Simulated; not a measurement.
## Cr(110) / 5.5 Å vacuum / V(110): current against voltage

Do two unlike metals across vacuum rectify? Test case: Cr(110) / 5.5 Å vacuum / V(110).

Method: plane-wave DFT, PBE, PAW files; density and current solved under bias between two reservoirs (Landauer), atoms on ideal sites; PAW set soft_1.

### 1. Starting point

The cell holds 23 atoms: 12 Cr and 11 V. Its edges and angles: a = 2.498 Å, b = 2.498 Å, c = 65.489 Å, α = 90.0°, β = 90.0°, γ = 109.5°. It derives from Cr and V. Regions: left lead, 12 atoms (12 Cr); right lead, 11 atoms (11 V). Vacuum lies along c.

### 2. Under bias

The density is solved on a 8×8 mesh with one point along the slab's normal, since vacuum closes the cell; the transmission takes a finer 18×18 mesh, because tunnelling weighs small parts of the zone. The current is taken at 300 K, and the energy step of 0.036 eV resolves that Fermi function; the density is filled with the wider smearing of 0.1 eV, which the coarser mesh needs. The outer part of each lead acts as a reservoir. Both signs of the bias are run because the two electrodes differ.

 

The input, input.yaml:

```yaml
crystal:
  lattice:
    - [1.44195, -2.0392252463, 0.0]
    - [1.44195, 2.0392252463, 0.0]
    - [0.0, 0.0, 65.4890959254]
  atoms:
    - { symbol: Cr, position: [0.0, 0.0, 0.1068880231] }
    - { symbol: Cr, position: [0.5, 0.5, 0.1380264167] }
    - { symbol: Cr, position: [0.0, 0.0, 0.1691648104] }
    - { symbol: Cr, position: [0.5, 0.5, 0.200303204] }
    - { symbol: Cr, position: [0.0, 0.0, 0.2314415976] }
    - { symbol: Cr, position: [0.5, 0.5, 0.2625799912] }
    - { symbol: Cr, position: [0.0, 0.0, 0.2937183848] }
    - { symbol: Cr, position: [0.5, 0.5, 0.3248567784] }
    - { symbol: Cr, position: [0.0, 0.0, 0.355995172] }
    - { symbol: Cr, position: [0.5, 0.5, 0.3871335656] }
    - { symbol: Cr, position: [0.0, 0.0, 0.4182719593] }
    - { symbol: Cr, position: [0.5, 0.5, 0.4494103529] }
    - { symbol: V, position: [0.5, 0.5, 0.5333937996] }
    - { symbol: V, position: [0.0, 0.0, 0.5693656173] }
    - { symbol: V, position: [0.5, 0.5, 0.6053374351] }
    - { symbol: V, position: [0.0, 0.0, 0.6413092528] }
    - { symbol: V, position: [0.5, 0.5, 0.6772810705] }
    - { symbol: V, position: [0.0, 0.0, 0.7132528882] }
    - { symbol: V, position: [0.5, 0.5, 0.749224706] }
    - { symbol: V, position: [0.0, 0.0, 0.7851965237] }
    - { symbol: V, position: [0.5, 0.5, 0.8211683414] }
    - { symbol: V, position: [0.0, 0.0, 0.8571401591] }
    - { symbol: V, position: [0.5, 0.5, 0.8931119769] }
kpoints:
  mp_grid: { grid: [8, 8, 1] }
hamiltonian:
  xc: pbe
  pseudopotentials: { kind: paw, paw: { folder: soft_1 } }
scf:
  occupations: { method: fermi_dirac, width: 0.1 }
  max_iter: 80
output:
  current_voltage:
    leads: [[5, 7], [16, 18]]
    bias: [0.3, -0.3, 0.6, -0.6]
    kmesh: [18, 18]
    de: 0.036
    electrode_ends: [11, 12]
  write_potential: true
  write_density: true
  volumetric_format: npy
  elf: true
```

Started as:

```
$ dft run input.yaml --threads 4 --pin off --max-ram 15360MiB --backend cpu --events-out ev --progress --plain --runs-dir out
```

Numbers of over 12 decimals in the logs are rounded to 6 here.

What it wrote:

```text
Engine: dft, x86_64-unknown-linux-gnu
Pseudopotentials: kind: paw
Pseudopotential: Cr, paw, valence charge 14, recommended cutoff 420 eV (normal), soft_1/Cr.paw
Pseudopotential: V, paw, valence charge 13, recommended cutoff 420 eV (normal), soft_1/V.paw
Functional definition: PBE
  parameter kappa = 0.804
  parameter beta = 0.066725
  exchange = pbe_x(kappa = kappa, mu = beta*pi^2/3)
  correlation = pbe_c(beta = beta)
Crystal: 23 atoms, lattice volume = 385.136 Å³
Basis set: ecut = 420 eV, 7473 PW (Γ)
Bands: 187, of which v1, the nominal top of the filled ones, is band 156 counted from 1 (155 counted from 0)
Symmetry: 4 space group operations
Space group: Cmm2 (ITA 35), of the structure as read, at distance tolerance 7.3e-5 Å
k-points: 21 of 64
Non-local potential: Cr, projectors of the file, l = 0: 3, l = 1: 2, l = 2: 3, l = 3: 1
Non-local potential: V, projectors of the file, l = 0: 3, l = 1: 2, l = 2: 3, l = 3: 1
PAW form: soft (Blöchl's): semilocal exchange-correlation on the pseudo side does not see the compensation charge
PAW one-centre angular grid: Cr, 590 points (default); XC on 64 Gauss nodes
PAW one-centre angular grid: V, 590 points (default); XC on 64 Gauss nodes
Initial wavefunctions: pseudopotential atomic-orbital guess
Functional: x = pbe(κ = 0.804, μ = 0.219515), c = pbe(β = 0.066725)
SCF iter   1: F=—  HF=-72618.471527 eV  |F-HF|=—  |Δ(HF+E_count)|=         —  Δρ=2.80e-1  dr2=3.25e4  ethr=3.10e-3  ⟨swp⟩=9.3  Hψ=17604  notcnv=0
preconditioner: auto → LDOS  [metal: Δε(μ)=0.006 eV  Ē_g=3.579 eV  σ=0.100 eV  W_gap=0.02  n_scr=54 (ndim 8)  ℏωp=21.3 eV  f_vac=0.197  D(μ)=32.97/eV (n_scr^D=428)  β→1.0]
SCF iter   2: F=—  HF=-72677.571554 eV  |F-HF|=—  |Δ(HF+E_count)|=    5.91e1  Δρ=4.90e-1  dr2=2.53e4  ethr=3.10e-3  ⟨swp⟩=4.9  Hψ=54045  notcnv=0  defer=17
automatic band count: the SCF goes on with 218 bands, as 187 were too few: the levels above may hold too much charge
SCF iter   3: F=—  HF=-72585.583182 eV  |F-HF|=—  |Δ(HF+E_count)|=    9.20e1  Δρ=1.74e-1  dr2=6.29e2  ethr=3.10e-3  ⟨swp⟩=3.2  Hψ=12028  notcnv=0  defer=121
SCF iter   4: F=—  HF=-72595.122561 eV  |F-HF|=—  |Δ(HF+E_count)|=    9.54e0  Δρ=2.05e-1  dr2=1.02e4  ethr=3.10e-3  ⟨swp⟩=6.6  Hψ=16710  notcnv=0  defer=69  recentre
SCF iter   5: F=—  HF=-72585.338912 eV  |F-HF|=—  |Δ(HF+E_count)|=    9.78e0  Δρ=1.82e-1  dr2=1.61e4  ethr=3.10e-3  ⟨swp⟩=3.9  Hψ=10832  notcnv=0  defer=159
SCF iter   6: F=—  HF=-72585.070939 eV  |F-HF|=—  |Δ(HF+E_count)|=   2.68e-1  Δρ=1.80e-1  dr2=1.61e4  ethr=3.10e-3  ⟨swp⟩=3.5  Hψ=7547  notcnv=0  defer=144
SCF iter   7: F=—  HF=-72596.777115 eV  |F-HF|=—  |Δ(HF+E_count)|=    1.17e1  Δρ=2.40e-1  dr2=3.00e4  ethr=3.10e-3  ⟨swp⟩=5.5  Hψ=10297  notcnv=0  defer=156
SCF iter   8: F=—  HF=-72582.152548 eV  |F-HF|=—  |Δ(HF+E_count)|=    1.46e1  Δρ=1.67e-1  dr2=1.42e4  ethr=3.10e-3  ⟨swp⟩=4.7  Hψ=13642  notcnv=0  defer=174
SCF iter   9: F=—  HF=-72572.372476 eV  |F-HF|=—  |Δ(HF+E_count)|=    9.78e0  Δρ=1.06e-1  dr2=6.51e3  ethr=3.10e-3  ⟨swp⟩=5.6  Hψ=12508  notcnv=0  defer=127
SCF iter  10: F=—  HF=-72578.319644 eV  |F-HF|=—  |Δ(HF+E_count)|=    5.95e0  Δρ=1.47e-1  dr2=8.71e3  ethr=3.10e-3  ⟨swp⟩=5.1  Hψ=13565  notcnv=0  defer=113
[...]
SCF iter  14: F=—  HF=-72564.911910 eV  |F-HF|=—  |Δ(HF+E_count)|=   1.99e-2  Δρ=4.83e-3  dr2=4.34e0  ethr=3.10e-3  ⟨swp⟩=2.1  Hψ=5438  notcnv=0  defer=83
SCF iter  15: F=—  HF=-72564.900382 eV  |F-HF|=—  |Δ(HF+E_count)|=   1.15e-2  Δρ=2.07e-3  dr2=1.72e0  ethr=1.39e-3  ⟨swp⟩=2.3  Hψ=6046  notcnv=0  defer=92
SCF iter  16: F=—  HF=-72564.897354 eV  |F-HF|=—  |Δ(HF+E_count)|=   3.03e-3  Δρ=6.45e-4  dr2=1.29e-2  ethr=5.54e-4  ⟨swp⟩=2.0  Hψ=4930  notcnv=0  defer=93
SCF iter  17: F=—  HF=-72564.895664 eV  |F-HF|=—  |Δ(HF+E_count)|=   1.69e-3  Δρ=3.38e-4  dr2=4.77e-3  ethr=4.15e-6  ⟨swp⟩=2.1  Hψ=5875  notcnv=0  defer=93
[...]
SCF iter  23: F=-72564.895801 eV  HF=-72564.895801 eV  |F-HF|=1.33e-8  |Δ(HF+E_count)|=   7.03e-9  Δρ=1.93e-6  dr2=3.32e-8  ethr=3.22e-11  ⟨swp⟩=11.2  Hψ=16670  notcnv=0
SCF 1 converged in 23 iterations: F = -72564.895801 eV  dr2 = 3.32e-8
[...]
bias +0 V, iteration  1: dr2 1.16e-1 eV, mean Fermi level 12.2652 eV
bias +0 V, iteration  2: dr2 5.76e-3 eV, mean Fermi level 12.2698 eV
bias +0 V, iteration  3: dr2 1.47e-3 eV, mean Fermi level 12.2667 eV
bias +0 V, iteration  4: dr2 6.84e-4 eV, mean Fermi level 12.2673 eV
bias +0 V, iteration  5: dr2 1.33e-4 eV, mean Fermi level 12.2674 eV
bias +0 V, iteration  6: dr2 5.14e-6 eV, mean Fermi level 12.2676 eV
bias +0 V, iteration  7: dr2 3.93e-7 eV, mean Fermi level 12.2676 eV
bias +0 V, iteration  8: dr2 3.46e-8 eV, mean Fermi level 12.2676 eV
bias +0.3 V, iteration  1: dr2 4.19e2 eV, mean Fermi level 12.2995 eV
bias +0.3 V, iteration  2: dr2 3.24e1 eV, mean Fermi level 12.2847 eV
bias +0.3 V, iteration  3: dr2 4.70e0 eV, mean Fermi level 12.2669 eV
bias +0.3 V, iteration  4: dr2 7.25e-2 eV, mean Fermi level 12.2692 eV
bias +0.3 V, iteration  5: dr2 1.29e-3 eV, mean Fermi level 12.2687 eV
bias +0.3 V, iteration  6: dr2 6.45e-4 eV, mean Fermi level 12.2685 eV
[...]
bias -0.6 V, iteration  7: dr2 4.35e-5 eV, mean Fermi level 12.2654 eV
bias -0.6 V, iteration  8: dr2 1.48e-5 eV, mean Fermi level 12.2653 eV
bias -0.6 V, iteration  9: dr2 2.20e-6 eV, mean Fermi level 12.2653 eV
bias -0.6 V, iteration 10: dr2 1.23e-7 eV, mean Fermi level 12.2653 eV
bias -0.6 V, iteration 11: dr2 3.07e-8 eV, mean Fermi level 12.2653 eV
transmission: 309 of 3003 steps passed
transmission: 606 of 3003 steps passed
[...]
transmission: 3003 of 3003 steps passed
WARN: The output density's exchange-correlation potential varies sharply where the density is thin. Do not read a vacuum level from v_tot or v_xc, or from such a field of the output density. On a cell that repeats whose density bears no net charge and no dipole along the vacuum's axis use v_es (v_loc + v_h of the components); under efield.dipole_correction with no amplitude use v_es + v_field, which holds any externa [...]
SCF converged after 23 iterations
Free energy (F): -72564.895801 eV
Harris-Foulkes:  -72564.895801 eV  (|F-HF|=1.33e-8)
Internal energy: -72564.014589 eV  (E = F + TS)
E sigma→0 (E₀):  -72564.455195 eV
Entropy (-TS):   -0.881212 eV (-38.314 meV/atom)
Fermi energy:    12.262642 eV
--- Per-component energies (eV) ---
  E_band       = -5127.432200
  E_kinetic    = 6868.350141
  E_local      = -506353.051601  (includes V_loc(G=0)·N_el)
  E_nonlocal   = 1405.349725
  E_hartree    = 250942.235976
  E_xc         = -2651.252676
  E_vxc        = -3364.309671  (∫ρ·V_xc dr)
  E_paw        = -27000.643753  (= ΣΔE_a)
  E_vpaw       = -5568.259644  (= ΣTr[D̂ρ^β])
  E_aug_tail   = 0.021892  (compensation charges beyond the density's cutoff)
  E_ewald      = 204224.975706
  E_smearing   = -0.881212  (= −TS)
  E_closure    = 0.000000  (closes the sum)
  Σ components = -72564.895801   (vs F -72564.895801, Δ=0.00e0)
--- Band table (eV; the first three rows and the last of 21) ---
  k-point 0: bands = [... 152 lower, 11.8241, 11.8477, 11.8582, 11.9228, 11.9316, 11.9503, 12.0340, 12.0876, ... 58 higher]
  k-point 1: bands = [... 152 lower, 11.7628, 11.8240, 11.8605, 11.8747, 11.9028, 11.9350, 11.9578, 12.0127, ... 58 higher]
  k-point 2: bands = [... 152 lower, 11.7496, 11.7777, 11.7966, 11.8742, 11.9906, 12.1129, 12.2349, 12.3458, ... 58 higher]
  k-point 20: bands = [... 152 lower, 13.0230, 13.1101, 13.1691, 13.2144, 13.2306, 13.2428, 13.3217, 13.3519, ... 58 higher]
--- Current–voltage curve ---
  leads      : [5, 7] from 7.00 to 29.43 and [16, 18] from 34.93 to 58.49 Å, reservoirs outside 21.27 and 43.50
  electrodes : end at 29.43 and 34.93 Å
  density    : 395 bands, filled at a thermal energy of 1.000e-1 eV; current at 300 K
  bias (V)   current (A)   every other point   every other energy   edges, levels   drop (V)   electrons moved   misfit (meV)   iterations
        +0      0.0000e0            0.0000e0             0.0000e0        0.0000e0     +0.000            0.00e0           53.9   8
      +0.3     9.1294e-7           5.1068e-7            9.2548e-7       1.1961e-8     +0.290           1.31e-3           57.1   11
      -0.3    -2.0056e-6          -1.5424e-6           -1.9880e-6       6.5183e-8     -0.276          -3.51e-4           45.1   8
      +0.6     5.9664e-7           4.1655e-7            6.0240e-7       2.0496e-8     +0.585           4.14e-3           59.5   9
      -0.6    -4.2015e-6          -3.6110e-6           -4.1947e-6       1.3023e-7     -0.555          -2.19e-3           44.4   11
  At 0 V the conductance is 5.5202e-6 S, 9.3866e13 S/m².
```

Elapsed: 19 min, on 4 threads of Intel Xeon Platinum 8375C at 2.90GHz (Ice Lake), shared host; peak memory 5.8 GiB.

The column dr2 measures how far the density is from self-consistency, as an energy; F and HF (Harris–Foulkes) agree once it is small.

This run has no spin polarisation, although Cr and V can carry a moment.

Numbers from this step:

| Item | Value |
| --- | --- |
| free energy | -72564.8958 eV |
| energy at zero smearing | -72564.4552 eV |
| Fermi energy | 12.26 eV |
| conductance at 0 V | 9.39e13 S/m² |
| conductance at 0 V per cell | 0.07125 G₀ |
| current at 0.3 V | 9.13e-7 A |
| voltage drop at 0.3 V | 0.2896 V |
| current at -0.3 V | -2.01e-6 A |
| voltage drop at -0.3 V | -0.2764 V |
| current at 0.6 V | 5.97e-7 A |
| voltage drop at 0.6 V | 0.5855 V |
| current at -0.6 V | -4.20e-6 A |
| voltage drop at -0.6 V | -0.5547 V |
| cell area | 5.881 Å² |
| I/V at the lowest positive bias, per cell | 0.03928 G₀ |

Cell area 5.881 Å². The current through one cell, I by bias:

```csv
bias (V),"current through one cell, I (μA)"
-0.600,-4.20
-0.300,-2.01
0.000,0
0.300,0.913
0.600,0.597
```

Curves for up to five of the biases; the window between the two Fermi levels is ±V/2. Table of transmission per spin, zone mean by energy, zero at the mean Fermi level; read off at these points:

| energy (eV) | 0 V | 0.3 V | -0.3 V | 0.6 V | -0.6 V |
| --- | --- | --- | --- | --- | --- |
| -0.576 | - | - | - | 0.0825 | 0.0462 |
| -0.540 | - | - | - | 0.0620 | 0.0588 |
| -0.468 | - | - | - | 0.0613 | 0.0800 |
| -0.432 | - | 0.0361 | 0.0651 | 0.0411 | 0.0786 |
| -0.396 | - | 0.0381 | 0.0640 | 0.0365 | 0.0690 |
| -0.360 | - | 0.0352 | 0.0645 | 0.0260 | 0.0754 |
| -0.288 | 0.0604 | 0.0354 | 0.0842 | 0.0133 | 0.0882 |
| -0.252 | 0.0521 | 0.0298 | 0.0855 | 0.0134 | 0.0922 |
| -0.216 | 0.0593 | 0.0383 | 0.0936 | 0.00585 | 0.0860 |
| -0.144 | 0.0958 | 0.0410 | 0.110 | 0.00288 | 0.0988 |
| -0.108 | 0.0791 | 0.0333 | 0.104 | 0.00294 | 0.102 |
| -0.072 | 0.0747 | 0.0399 | 0.106 | 0.00725 | 0.105 |
| -0.036 | 0.0728 | 0.0548 | 0.0866 | 0.00673 | 0.113 |
| 0.000 | 0.0783 | 0.0389 | 0.0805 | 0.00622 | 0.116 |
| 0.036 | 0.0697 | 0.0383 | 0.0713 | 0.00491 | 0.109 |
| 0.072 | 0.0513 | 0.0374 | 0.0751 | 0.0216 | 0.100 |
| 0.108 | 0.0501 | 0.0316 | 0.0817 | 0.0442 | 0.0968 |
| 0.144 | 0.0280 | 0.0281 | 0.0828 | 0.0407 | 0.0906 |
| 0.216 | 0.0283 | 0.0274 | 0.0363 | 0.0101 | 0.0672 |
| 0.252 | 0.0253 | 0.0292 | 0.0331 | 0.00856 | 0.0673 |
| 0.288 | 0.0227 | 0.0281 | 0.0332 | 0.00581 | 0.0538 |
| 0.360 | - | 0.0148 | 0.0211 | 0.00346 | 0.0325 |
| 0.396 | - | 0.0100 | 0.0199 | 0.00348 | 0.0253 |
| 0.432 | - | 0.00676 | 0.0182 | 0.00461 | 0.0221 |
| 0.468 | - | - | - | 0.00421 | 0.0180 |
| 0.540 | - | - | - | 0.00752 | 0.0153 |
| 0.576 | - | - | - | 0.00849 | 0.0139 |

The open channels of the leads at 0 V, zone mean by energy, zero at the Fermi level:

```
energy (eV)  channels left  channels right
     -0.288          0.784            1.52
     -0.252          0.759            1.47
     -0.216          0.784            1.40
     -0.180          0.809            1.36
     -0.144          0.815            1.30
     -0.108          0.778            1.28
     -0.072          0.821            1.17
     -0.036          0.889            1.18
      0.000          0.920            1.25
      0.036          0.932            1.21
      0.072          0.907            1.12
      0.108          0.907            1.10
      0.144          0.846            1.05
      0.180          0.809            1.04
      0.216          0.889            1.07
      0.252           1.07            1.06
      0.288           1.10           0.994
```

Table of Hartree potential energy less that at 0 V, planar mean by z:

| z (Å) | 0.3 V (eV) | -0.3 V (eV) | 0.6 V (eV) | -0.6 V (eV) |
| --- | --- | --- | --- | --- |
| 0 | -0.00368 | 0.00123 | -0.00643 | 0.00213 |
| 5 | 0.142 | -0.143 | 0.284 | -0.286 |
| 10 | 0.151 | -0.150 | 0.302 | -0.301 |
| 15 | 0.149 | -0.147 | 0.300 | -0.293 |
| 20 | 0.145 | -0.139 | 0.293 | -0.277 |
| 25 | 0.144 | -0.136 | 0.292 | -0.277 |
| 30 | 0.146 | -0.135 | 0.295 | -0.275 |
| 35 | -0.142 | 0.117 | -0.283 | 0.268 |
| 40 | -0.145 | 0.141 | -0.292 | 0.280 |
| 45 | -0.146 | 0.141 | -0.294 | 0.279 |
| 50 | -0.148 | 0.147 | -0.297 | 0.293 |
| 55 | -0.149 | 0.149 | -0.298 | 0.298 |
| 60 | -0.152 | 0.151 | -0.303 | 0.302 |
| 65 | -0.0186 | 0.0161 | -0.0360 | 0.0318 |

ELF in the ca plane at fractional y = 0.500, with atoms of Cr and V within 0.2 Å of it. It is the smooth field of the valence electrons, not physical close to the nuclei.

Values, 5 rows by 16 columns, each cell a mean:
```
0.31 0.25 0.37 0.28 0.32 0.27 0.23 0.10 0.09 0.24 0.26 0.27 0.37 0.27 0.36 0.28
0.31 0.57 0.31 0.35 0.31 0.60 0.11 0.05 0.06 0.09 0.52 0.40 0.41 0.34 0.30 0.62
0.38 0.74 0.32 0.41 0.36 0.78 0.12 0.04 0.05 0.07 0.62 0.48 0.44 0.40 0.33 0.70
0.28 0.41 0.32 0.31 0.29 0.44 0.12 0.07 0.07 0.13 0.41 0.32 0.39 0.31 0.30 0.49
0.37 0.26 0.40 0.28 0.37 0.27 0.32 0.11 0.09 0.32 0.25 0.30 0.36 0.26 0.41 0.24
```
Columns run along c (16.0 Å, from fractional 0.37 to 0.61 of the cell), rows up along a (2.5 Å). Atoms in or near the plane, at fractional coordinates: Cr at (0.39, 0.50), Cr at (0.45, 0.50), V at (0.53, 0.50), V at (0.61, 0.50).

Electrostatic potential energy in the ca plane at fractional y = 0.500, with atoms of Cr and V within 0.2 Å of it. With pseudopotentials it is smooth inside the atoms' cores, unlike the true potential.

Ten even steps from '0' (-28 eV) to '9' (17 eV), each cell a mean:
```
98767898888987678999999999987667898888898766
87323688888874235899999999974224898888997422
84111388888851112799999999860001689888986100
73132278989841321689999999840000589989984000
83121378889851222689999999850000689888985000
86212588888873114899999999872003799888987200
88656888888886557899999999986557898888898655
98888898888998888999999999988778998878899877
```
Columns run along c (16.0 Å, from fractional 0.37 to 0.61 of the cell; values clipped at the 3rd and 97th percentile), rows up along a (2.5 Å). Atoms in or near the plane, at fractional coordinates: Cr at (0.39, 0.50), Cr at (0.45, 0.50), V at (0.53, 0.50), V at (0.61, 0.50).

Valence density in the ca plane at fractional y = 0.500, with atoms of Cr and V within 0.2 Å of it. It is the smooth field of the valence electrons, not physical close to the nuclei.

Values in e/Å³, 5 rows by 16 columns, each cell a mean:
```
 0  1  0  0  0  1  0  0  0  0  1  0  0  0  0  1
 2  7  0  0  1  7  0  0  0  0  4  3  0  0  0  6
 3 12  0  0  2 13  0  0  0  0  8  5  0  0  1 10
 1  3  0  0  1  3  0  0  0  0  2  1  0  0  0  3
 0  0  0  0  0  0  0  0  0  0  0  0  0  0  0  0
```
Columns run along c (16.0 Å, from fractional 0.37 to 0.61 of the cell), rows up along a (2.5 Å). Atoms in or near the plane, at fractional coordinates: Cr at (0.39, 0.50), Cr at (0.45, 0.50), V at (0.53, 0.50), V at (0.61, 0.50).

The biased cycles converged, and the potential of a lead differs from one period to the next by at most 59 meV, more than the few hundredths of an eV wanted.

By hand: at 0.6 V the transmission averages 0.0130 per spin between −V/2 and V/2, so I ≈ G0 T V = 7.748×10⁻⁵ S × 0.0130 × 0.6 V = 6.0e-7 A, against 6.0e-7 A from the program's sum.

### 3. Differences of the sweep

e

This step: plane-wave DFT, PBE, PAW files; density and current solved under bias between two reservoirs (Landauer), differences of the sweep; PAW set soft_1.

Table of dI/dV by differences by bias:

```
bias (V)  dI/dV by differences (G0 a cell)
  -0.450                            0.0945
  -0.150                            0.0863
   0.150                            0.0393
   0.450                           -0.0136
```

Rectification, by row:

| \|V\| (V) | I(+V) / \|I(-V)\| |
| --- | --- |
| 0.3 | 0.4552 |
| 0.6 | 0.142 |

### 4. Results

```
conductance at 0 V        : 9.4e13 S/m²
current density at -0.6 V : -7.14e13 A/m²
current density at -0.3 V : -3.41e13 A/m²
current density at 0.3 V  : 1.55e13 A/m²
current density at 0.6 V  : 1.01e13 A/m²
voltage drop at 0.6 V     : 0.585 V
```

**Reading.** The junction passes 1.0e13 A/m² at 0.6 V and has a conductance of 9.4e13 S/m² at 0 V. With 0.071 G0 per surface cell the junction lies between tunnelling and contact. 97.6 % of the bias falls between the cuts in the two leads at 0.6 V, the rest at the reservoirs. From 0.3 to 0.6 V in size, I/V changes by a factor of 0.33 on the positive branch (sublinear) and 1.0 on the negative one (near linear). The current falls between 0.3 and 0.6 V, a negative differential conductance; with so few voltages its onset is rough. The conductance at 0 V is 1.8 times I/V at 0.3 V: the 0 V transmission averaged over ±0.15 eV is 0.067; the step from there to 0.039 is the change of the transmission under bias. The leads' potential fails to repeat by up to 59 meV, more than the few hundredths of an eV wanted. On every other k-point the current differs by up to 44 % (at 0.3 V), so the mesh isn't converged. The runs have no spin polarisation, although Cr can order magnetically, which would change the channels. V(110) is compressed by 4.7 % in plane to fit Cr(110), at its own atomic volume. 1 further run is left out: refused by the program, or repeats without effect or without named leads.

[Logs are printed without paths, hosts, clocks, repeated set-up lines and the standing remarks that a program may print on its own settings, such as how far it seeks lower states.]

[Hosts, paths, dates, database ids (printed as entryN), source tags and the programs' standing remarks are cut or masked in the printed files.]
